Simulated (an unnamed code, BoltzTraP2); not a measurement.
# Strain and the band edges of NaBeBr3 (invented, started as perovskite)

Aim: how do the band edges of NaBeBr3 (invented, started as perovskite) move and split under small strains? The cell was relaxed beforehand at this level; its volume lies 8.7 % over that of the starting entry.

Main program and level: unnamed code; DFT PBE, scalar-relativistic, plane waves, PAW.

## 1. Set-up

It takes space group Pm-3m (No. 221, cubic). The conventional cell has a = 4.955 Å, b = 4.955 Å, c = 4.955 Å, α = 90.00°, β = 90.00°, γ = 90.00°. Na has 12 Br at 3.50 Å nearest. Nearest to Be lie 6 Br at 2.48 Å. Br has 2 Be at 2.48 Å and 4 Na at 3.50 Å nearest. Farther neighbours and most contacts between anions are not listed.

Structure file:

```cif
data_structure
_symmetry_space_group_name_H-M 'Pm-3m'
_symmetry_Int_Tables_number 221
_cell_length_a 4.9549
_cell_length_b 4.9549
_cell_length_c 4.9549
_cell_angle_alpha 90.000
_cell_angle_beta 90.000
_cell_angle_gamma 90.000
_cell_volume 121.65
loop_
_atom_site_label
_atom_site_type_symbol
_atom_site_symmetry_multiplicity
_atom_site_Wyckoff_symbol
_atom_site_fract_x
_atom_site_fract_y
_atom_site_fract_z
_atom_site_occupancy
Na1 Na 1 a 0.00000 0.00000 0.00000 1
Be1 Be 1 b 0.50000 0.50000 0.50000 1
Br1 Br 3 c 0.50000 0.50000 0.00000 1
```

## 2. Tighter thresholds

The runs that follow take small differences, which need a base closer to rest than an ordinary relaxation gives.

input.yaml

```yaml
crystal:
  lattice:
    - [4.954914279, 0.0, 0.0]
    - [0.0, 4.954914279, 0.0]
    - [0.0, 0.0, 4.954914279]
  atoms:
    - { symbol: Na, position: [0.0, 0.0, 0.0] }
    - { symbol: Be, position: [0.5, 0.5, 0.5] }
    - { symbol: Br, position: [0.5, 0.5, 0.0] }
    - { symbol: Br, position: [0.5, 0.0, 0.5] }
    - { symbol: Br, position: [0.0, 0.5, 0.5] }
kpoints:
  mp_grid: { grid: [6, 6, 6] }
hamiltonian:
  xc: pbe
scf:
  occupations: { method: fixed }
output:
  forces: true
  stress: true
  eigenvalues: true
relax:
  adjacent_minimum: "off"
  f_tol: 0.001
  max_steps: 60
  cell: { stress_tol: 0.01 }
```

Launch:

```console
$ dft run input.yaml --threads 4 --pin off --max-ram 9216MiB --backend cpu --events-out ev --progress --plain --runs-dir out
```

Numbers of over 12 decimals in the logs are rounded to 6 here.

What it wrote:

```text
Engine: dft, aarch64-unknown-linux-gnu
Pseudopotentials: kind: paw
Pseudopotential: Na, paw, valence charge 9, recommended cutoff 420 eV (normal), Na.paw
Pseudopotential: Be, paw, valence charge 2, recommended cutoff 420 eV (normal), Be.paw
Pseudopotential: Br, paw, valence charge 7, recommended cutoff 420 eV (normal), Br.paw
Functional definition: PBE
  parameter kappa = 0.804
[...]
F+E_penalty+E_count = -9933.04409935 eV   max|allowed force component| = 2.925e-30 eV/Å   (the final SCF, on the basis selected at the relaxed cell)
  cell:  # Å, volume = 121.6903 Å³
    - [4.955475, 0, 0.0]
    - [0, 4.955475, 0]
    - [0.0, 0, 4.955475]
  atoms:
    - { symbol: Na, position: [0, 0, 0] }
    - { symbol: Be, position: [0.5, 0.5, 0.5] }
    - { symbol: Br, position: [0.5, 0.5, 0] }
    - { symbol: Br, position: [0.5, 0, 0.5] }
    - { symbol: Br, position: [0, 0.5, 0.5] }
[key lines of the parts left out:]
SCF converged after 7 iterations
Free energy (F): -9933.044099 eV
Fermi energy:    3.272942 eV
P = ⅓ Tr σ = 0.0006 GPa (0.006 kbar)
```

The job ended after 2.8 s (4 threads of Arm Neoverse V2, shared host; peak memory 0.41 GiB).

Little changed from the start: no atom moved by 0.005 Å and no cell edge by 0.1 %.

This step gave:

```yaml
free_energy: -9933.0441 eV
pressure: 5.90e-4 GPa
energy_per_atom: -1986.6088 eV
volume_per_atom: 24.34 Å³
vbm_k: -0.5, -0.5, -0.5
cbm_k: 0, 0, 0
gap_on_the_ground_state_mesh: 0.9697 eV
direct_gap_on_the_ground_state_mesh: 1.722 eV
```

## 3. Effective masses

Central differences along 13 directions give the curvature at each extremum. Two step lengths are used, which the caption names.

input.yaml

```yaml
crystal:
  lattice:
    - [4.9554749052, 0.0, 0.0]
    - [0.0, 4.9554749052, 0.0]
    - [0.0, 0.0, 4.9554749052]
  atoms:
    - { symbol: Na, position: [0.0, 0.0, 0.0] }
    - { symbol: Be, position: [0.5, 0.5, 0.5] }
    - { symbol: Br, position: [0.5, 0.5, 0.0] }
    - { symbol: Br, position: [0.5, 0.0, 0.5] }
    - { symbol: Br, position: [0.0, 0.5, 0.5] }
kpoints:
  mp_grid: { grid: [6, 6, 6] }
hamiltonian:
  xc: pbe
scf:
  occupations: { method: gaussian, width: 0.01 }
  n_extra_bands: 11
output:
  eigenvalues: true
  eigenstates:
    kpoints:
      - [0.0, 0.0, 0.0]
      - [0.006309507, 0.0, 0.0]
      - [0.0, 0.006309507, 0.0]
      - [0.0, 0.0, 0.006309507]
      - [0.004461495, 0.004461495, 0.0]
      - [0.004461495, -0.004461495, 0.0]
      - [0.004461495, 0.0, 0.004461495]
      - [0.004461495, 0.0, -0.004461495]
      [... 98 more points cut here ...]
checkpoint:
  read: start.run
  write: ck
  compress: false
  write_wavefunctions: false
  write_every: 100000
```

What it wrote:

```text
Warning: checkpoint.read: basis.xc_grid differs: saved 2, current 1 (points along each axis for each point of the dense box; where the key is left out runs that use forces, runs that use the stress, dielectric runs by a finite field, finite-displacement phonons, runs of phonons.displacement_patterns under a GGA or a meta-GGA, phonons by method: dfpt, dielectric runs by the response, runs on support functions, runs on [...]
[...]
--- Band table (eV; the first three rows and the last of 20) ---
  k-point 0: bands = [... 12 lower, 2.1598, 2.5204, 2.5204, 2.5204, 4.2425, 6.5581, 10.1269, 10.1269, ... 7 higher]
  k-point 1: bands = [... 12 lower, 2.0434, 2.0663, 2.4446, 2.4446, 4.7329, 7.0263, 10.1106, 10.5314, ... 7 higher]
  k-point 2: bands = [... 12 lower, 1.7028, 1.8917, 2.3996, 2.3996, 5.8520, 8.0433, 9.3519, 10.3985, ... 7 higher]
  k-point 19: bands = [... 12 lower, 2.2884, 3.2729, 3.2729, 3.2729, 6.9344, 7.1780, 7.1780, 7.1780, ... 7 higher]
[key lines of the parts left out:]
SCF converged after 2 iterations
Free energy (F): -9933.044105 eV
Fermi energy:    3.757797 eV
```

Run time: 3.9 s. Hardware: 4 threads; peak memory 0.43 GiB; 15 s of CPU time.

Numbers from this step:

* gap: 0.9696 eV
* gap on the ground-state mesh: 0.9696 eV
* least direct gap at the extrema: 1.722 eV

Principal masses from central differences at 0.008 and 0.03 1/Å; none where several bands meet, where no mass tensor could be fitted or where the gap at the point is too small for a parabola. Band extrema:

```
      band  point    k1    k2    k3  valleys in the zone  degeneracy  E - E_VBM (eV)  direct gap there (eV)  m1 (m_e)  m2 (m_e)  m3 (m_e)  DOS mass of one valley (m_e)  conductivity mass (m_e)  non-parabolicity (1/eV)
conduction      Γ     0     0     0                    1           1          0.9696                  1.722     0.289     0.289     0.289                         0.289                    0.289                        -
   valence      R  -0.5  -0.5  -0.5                    1           3               0                  3.661         -         -         -                             -                        -                        -
```

The refined gap is 0.970 eV, within a few meV of the value on the ground-state mesh. The valence top is threefold here, which spin–orbit coupling would split.

## 4. Strained cell: uniform, +0.5 %

Uniform scaling of the cell gives the volume potentials and the stiffness against it.

The cell differs from the one that the last finished run ended in (a 4.955 → 4.980 Å, b 4.955 → 4.980 Å, c 4.955 → 4.980 Å).

input.yaml

```yaml
crystal:
  lattice:
    - [4.9802522797, 0.0, 0.0]
    - [0.0, 4.9802522797, 0.0]
    - [0.0, 0.0, 4.9802522797]
  atoms:
    - { symbol: Na, position: [0.0, 0.0, 0.0] }
    - { symbol: Be, position: [0.5, 0.5, 0.5] }
    - { symbol: Br, position: [0.5, 0.5, 0.0] }
    - { symbol: Br, position: [0.5, 0.0, 0.5] }
    - { symbol: Br, position: [0.0, 0.5, 0.5] }
kpoints:
  mp_grid: { grid: [4, 4, 4] }
hamiltonian:
  xc: pbe
scf:
  occupations: { method: gaussian, width: 0.01 }
  n_extra_bands: 9
output:
  forces: true
  stress: true
  eigenvalues: true
  eigenstates: { kpoints: [[0.0, 0.0, 0.0], [0.5, 0.5, 0.5]] }
  write_potential: true
  volumetric_format: npy
```

What it wrote:

```text
[...]
Crystal: 5 atoms, lattice volume = 123.525 Å³
Basis set: ecut = 420 eV, 2469 PW (Γ), exchange–correlation on 72×72×72 points (8 copies of the dense FFT grid, shifted against one another)
Bands: 25, of which v1, the nominal top of the filled ones, is band 16 counted from 1 (15 counted from 0)
Symmetry: 48 space group operations
[...]
k-points: 10 of 64
[...]
k-point 0: bands = [... 12 lower, 2.0345, 2.3830, 2.3830, 2.3830, 4.0707, 6.3931, 9.9985, 9.9985, ... 5 higher]
  k-point 1: bands = [... 12 lower, 1.7673, 1.8584, 2.2783, 2.2783, 5.0661, 7.3233, 9.7781, 10.5519, ... 5 higher]
  k-point 2: bands = [... 12 lower, 1.3993, 1.6969, 2.2628, 2.2628, 6.9956, 7.5562, 8.8298, 9.4341, ... 5 higher]
  k-point 9: bands = [... 12 lower, 2.1464, 3.1192, 3.1192, 3.1192, 6.8110, 7.0171, 7.0171, 7.0171, ... 5 higher]
[key lines of the parts left out:]
SCF converged after 6 iterations
Free energy (F): -9933.039500 eV
Fermi energy:    3.595036 eV
P = ⅓ Tr σ = -0.4938 GPa (-4.938 kbar)
```

It took 0.86 s on 4 threads; peak memory 0.37 GiB.

A gap read on the k-mesh alone can miss the band edges.

From the run's Fermi level; bands 1 to 16 are filled. Levels at the listed points:

```
 k1   k2   k3  band 14 (eV)  band 15 (eV)  band 16 (eV)  band 17 (eV)  band 18 (eV)  band 19 (eV)
  0    0    0        -1.212        -1.212        -1.212        0.4757         2.798         6.403
0.5  0.5  0.5       -0.4758       -0.4758       -0.4758         3.216         3.422         3.422
```

The pressure is -0.49 GPa.

## 5. Strained cell: uniform, -0.5 %

The opposite sign, so that central differences cancel the even orders.

The cell differs from the one that the last finished run ended in (a 4.980 → 4.931 Å, b 4.980 → 4.931 Å, c 4.980 → 4.931 Å).

Edit input.yaml of step 4 so:

```diff
@@ -2,5 +2,5 @@
   lattice:
-    - [4.9802522797, 0.0, 0.0]
-    - [0.0, 4.9802522797, 0.0]
-    - [0.0, 0.0, 4.9802522797]
+    - [4.9306975307, 0.0, 0.0]
+    - [0.0, 4.9306975307, 0.0]
+    - [0.0, 0.0, 4.9306975307]
   atoms:
```

What it wrote:

```text
[...]
Crystal: 5 atoms, lattice volume = 119.874 Å³
Basis set: ecut = 420 eV, 2325 PW (Γ), exchange–correlation on 72×72×72 points (8 copies of the dense FFT grid, shifted against one another)
Bands: 25, of which v1, the nominal top of the filled ones, is band 16 counted from 1 (15 counted from 0)
Symmetry: 48 space group operations
[...]
k-points: 10 of 64
[...]
k-point 0: bands = [... 12 lower, 2.2890, 2.6615, 2.6615, 2.6615, 4.4135, 6.7297, 10.2581, 10.2581, ... 5 higher]
  k-point 1: bands = [... 12 lower, 2.0049, 2.0992, 2.5496, 2.5496, 5.3946, 7.7011, 10.0792, 10.7985, ... 5 higher]
  k-point 2: bands = [... 12 lower, 1.6157, 1.9259, 2.5329, 2.5329, 7.3975, 7.8508, 9.1684, 9.8942, ... 5 higher]
  k-point 9: bands = [... 12 lower, 2.4341, 3.4315, 3.4315, 3.4315, 7.0607, 7.3396, 7.3396, 7.3396, ... 5 higher]
[key lines of the parts left out:]
SCF converged after 6 iterations
Free energy (F): -9933.039289 eV
Fermi energy:    3.922541 eV
P = ⅓ Tr σ = 0.5406 GPa (5.406 kbar)
```

It took 0.82 s on 4 threads; peak memory 0.37 GiB; 2.7 s of CPU time.

From the run's Fermi level; bands 1 to 16 are filled. Levels at the listed points:

```
 k1   k2   k3  band 14 (eV)  band 15 (eV)  band 16 (eV)  band 17 (eV)  band 18 (eV)  band 19 (eV)
  0    0    0        -1.261        -1.261        -1.261         0.491         2.807         6.335
0.5  0.5  0.5       -0.4911       -0.4911       -0.4911         3.138         3.417         3.417
```

The pressure is 0.54 GPa.

The run ends at a pressure of 0.54 GPa.

## 6. Strained cell: along z, +0.5 %

A stretch along z lowers the symmetry: it can split degenerate edges and shift valleys on the z axis against those on x and y.

The cell differs from the one that the last finished run ended in (a 4.931 → 4.955 Å, b 4.931 → 4.955 Å, c 4.931 → 4.980 Å).

Edit input.yaml of step 5 so:

```diff
@@ -2,5 +2,5 @@
   lattice:
-    - [4.9306975307, 0.0, 0.0]
-    - [0.0, 4.9306975307, 0.0]
-    - [0.0, 0.0, 4.9306975307]
+    - [4.9554749052, 0.0, 0.0]
+    - [0.0, 4.9554749052, 0.0]
+    - [0.0, 0.0, 4.9802522797]
   atoms:
```

What it wrote:

```text
[...]
Crystal: 5 atoms, lattice volume = 122.299 Å³
Basis set: ecut = 420 eV, 2405 PW (Γ), exchange–correlation on 72×72×72 points (8 copies of the dense FFT grid, shifted against one another)
Bands: 25, of which v1, the nominal top of the filled ones, is band 16 counted from 1 (15 counted from 0)
Symmetry: 16 space group operations
[...]
k-points: 18 of 64
[...]
k-point 0: bands = [... 12 lower, 2.1194, 2.4706, 2.4706, 2.4830, 4.1846, 6.5028, 10.0791, 10.0891, ... 5 higher]
  k-point 1: bands = [... 12 lower, 1.8467, 1.9393, 2.3716, 2.3716, 5.1677, 7.4444, 9.8647, 10.6450, ... 5 higher]
  k-point 2: bands = [... 12 lower, 1.4803, 1.7776, 2.3568, 2.3568, 7.0867, 7.6385, 8.9505, 9.5716, ... 5 higher]
  k-point 17: bands = [... 12 lower, 2.2448, 3.2156, 3.2156, 3.2339, 6.8935, 7.0896, 7.1403, 7.1403, ... 5 higher]
[key lines of the parts left out:]
SCF converged after 6 iterations
Free energy (F): -9933.041955 eV
Fermi energy:    3.709230 eV
P = ⅓ Tr σ = -0.1640 GPa (-1.640 kbar)
```

Wall time 1.2 s (4 threads); peak memory 0.4 GiB.

From the run's Fermi level; bands 1 to 16 are filled. Levels at the listed points:

```
 k1   k2   k3  band 14 (eV)  band 15 (eV)  band 16 (eV)  band 17 (eV)  band 18 (eV)  band 19 (eV)
  0    0    0        -1.239        -1.239        -1.226        0.4754         2.793          6.37
0.5  0.5  0.5       -0.4936       -0.4936       -0.4754         3.184          3.38         3.431
```

At this level the gap is 0.95 eV on the k-mesh of the self-consistent run, which can miss the band edges.

## 7. Strained cell: along z, -0.5 %

The opposite sign, so that central differences cancel the even orders.

The cell differs from the one that the last finished run ended in (c 4.980 → 4.931 Å).

Edit input.yaml of step 6 so:

```diff
@@ -4,3 +4,3 @@
     - [0.0, 4.9554749052, 0.0]
-    - [0.0, 0.0, 4.9802522797]
+    - [0.0, 0.0, 4.9306975307]
   atoms:
```

What it wrote:

```text
[...]
Crystal: 5 atoms, lattice volume = 121.082 Å³
Basis set: ecut = 420 eV, 2365 PW (Γ), exchange–correlation on 72×72×72 points (8 copies of the dense FFT grid, shifted against one another)
Bands: 25, of which v1, the nominal top of the filled ones, is band 16 counted from 1 (15 counted from 0)
Symmetry: 16 space group operations
[...]
k-points: 18 of 64
[...]
k-point 0: bands = [... 12 lower, 2.2059, 2.5589, 2.5719, 2.5719, 4.2989, 6.6149, 10.1655, 10.1757, ... 5 higher]
  k-point 1: bands = [... 12 lower, 1.9235, 2.0163, 2.4537, 2.4537, 5.2924, 7.5746, 9.9902, 10.7033, ... 5 higher]
  k-point 2: bands = [... 12 lower, 1.5328, 1.8431, 2.4362, 2.4362, 7.3063, 7.7676, 9.0430, 9.7529, ... 5 higher]
  k-point 17: bands = [... 12 lower, 2.3408, 3.3136, 3.3319, 3.3319, 6.9767, 7.2135, 7.2135, 7.2658, ... 5 higher]
[key lines of the parts left out:]
SCF converged after 6 iterations
Free energy (F): -9933.041896 eV
Fermi energy:    3.815398 eV
P = ⅓ Tr σ = 0.1807 GPa (1.807 kbar)
```

Run time: 1.2 s. Hardware: 4 threads; peak memory 0.4 GiB.

From the run's Fermi level; bands 1 to 16 are filled. Levels at the listed points:

```
 k1   k2   k3  band 14 (eV)  band 15 (eV)  band 16 (eV)  band 17 (eV)  band 18 (eV)  band 19 (eV)
  0    0    0        -1.256        -1.244        -1.244        0.4835           2.8          6.35
0.5  0.5  0.5       -0.5018       -0.4835       -0.4835         3.161         3.398         3.398
```

The run ends at a pressure of 0.18 GPa.

## 8. Strained cell: shear along [111], +0.5 %

A shear along [111] gives the trigonal potential and C44.

The cell differs from the one that the last finished run ended in (c 4.931 → 4.956 Å, α 90.0 → 89.4°, β 90.0 → 89.4°, γ 90.0 → 89.4°).

Edit input.yaml of step 7 so:

```diff
@@ -2,5 +2,5 @@
   lattice:
-    - [4.9554749052, 0.0, 0.0]
-    - [0.0, 4.9554749052, 0.0]
-    - [0.0, 0.0, 4.9306975307]
+    - [4.9554749052, 0.0247773745, 0.0247773745]
+    - [0.0247773745, 4.9554749052, 0.0247773745]
+    - [0.0247773745, 0.0247773745, 4.9554749052]
   atoms:
```

What it wrote:

```text
[...]
Crystal: 5 atoms, lattice volume = 121.681 Å³
Basis set: ecut = 420 eV, 2391 PW (Γ), exchange–correlation on 72×72×72 points (8 copies of the dense FFT grid, shifted against one another)
Bands: 25, of which v1, the nominal top of the filled ones, is band 16 counted from 1 (15 counted from 0)
Symmetry: 12 space group operations
[...]
k-points: 13 of 64
[...]
k-point 0: bands = [... 12 lower, 2.2115, 2.4672, 2.5557, 2.5557, 4.2414, 6.5585, 10.1158, 10.1158, ... 5 higher]
  k-point 1: bands = [... 12 lower, 1.8918, 1.9899, 2.3626, 2.4660, 5.2301, 7.5089, 9.9256, 10.6760, ... 5 higher]
  k-point 2: bands = [... 12 lower, 1.5162, 1.8111, 2.3412, 2.4535, 7.1959, 7.7038, 8.9954, 9.6603, ... 5 higher]
  k-point 12: bands = [... 12 lower, 2.2877, 3.2697, 3.2798, 3.2798, 6.9357, 7.1627, 7.1627, 7.2055, ... 5 higher]
[key lines of the parts left out:]
SCF converged after 6 iterations
Free energy (F): -9933.039467 eV
Fermi energy:    3.760655 eV
P = ⅓ Tr σ = 0.0136 GPa (0.136 kbar)
```

Wall time 0.97 s (4 threads); peak memory 0.38 GiB.

From the run's Fermi level; bands 1 to 16 are filled. Levels at the listed points:

```
 k1   k2   k3  band 14 (eV)  band 15 (eV)  band 16 (eV)  band 17 (eV)  band 18 (eV)  band 19 (eV)
  0    0    0        -1.294        -1.205        -1.205        0.4807         2.798         6.355
0.5  0.5  0.5        -0.491       -0.4808       -0.4808         3.175         3.402         3.402
```

The run ends at a pressure of 0.01 GPa.

[end of part 1 of 2]

[Launcher and loader lines and one remark on files are left out of these logs.]

[Logs are printed without paths, hosts, clocks, repeated set-up lines and the standing remarks that a program may print on its own settings, such as how far it seeks lower states.]

[Hosts, paths, dates, database ids (printed as entryN), source tags and the programs' standing remarks are cut or masked in the printed files.]
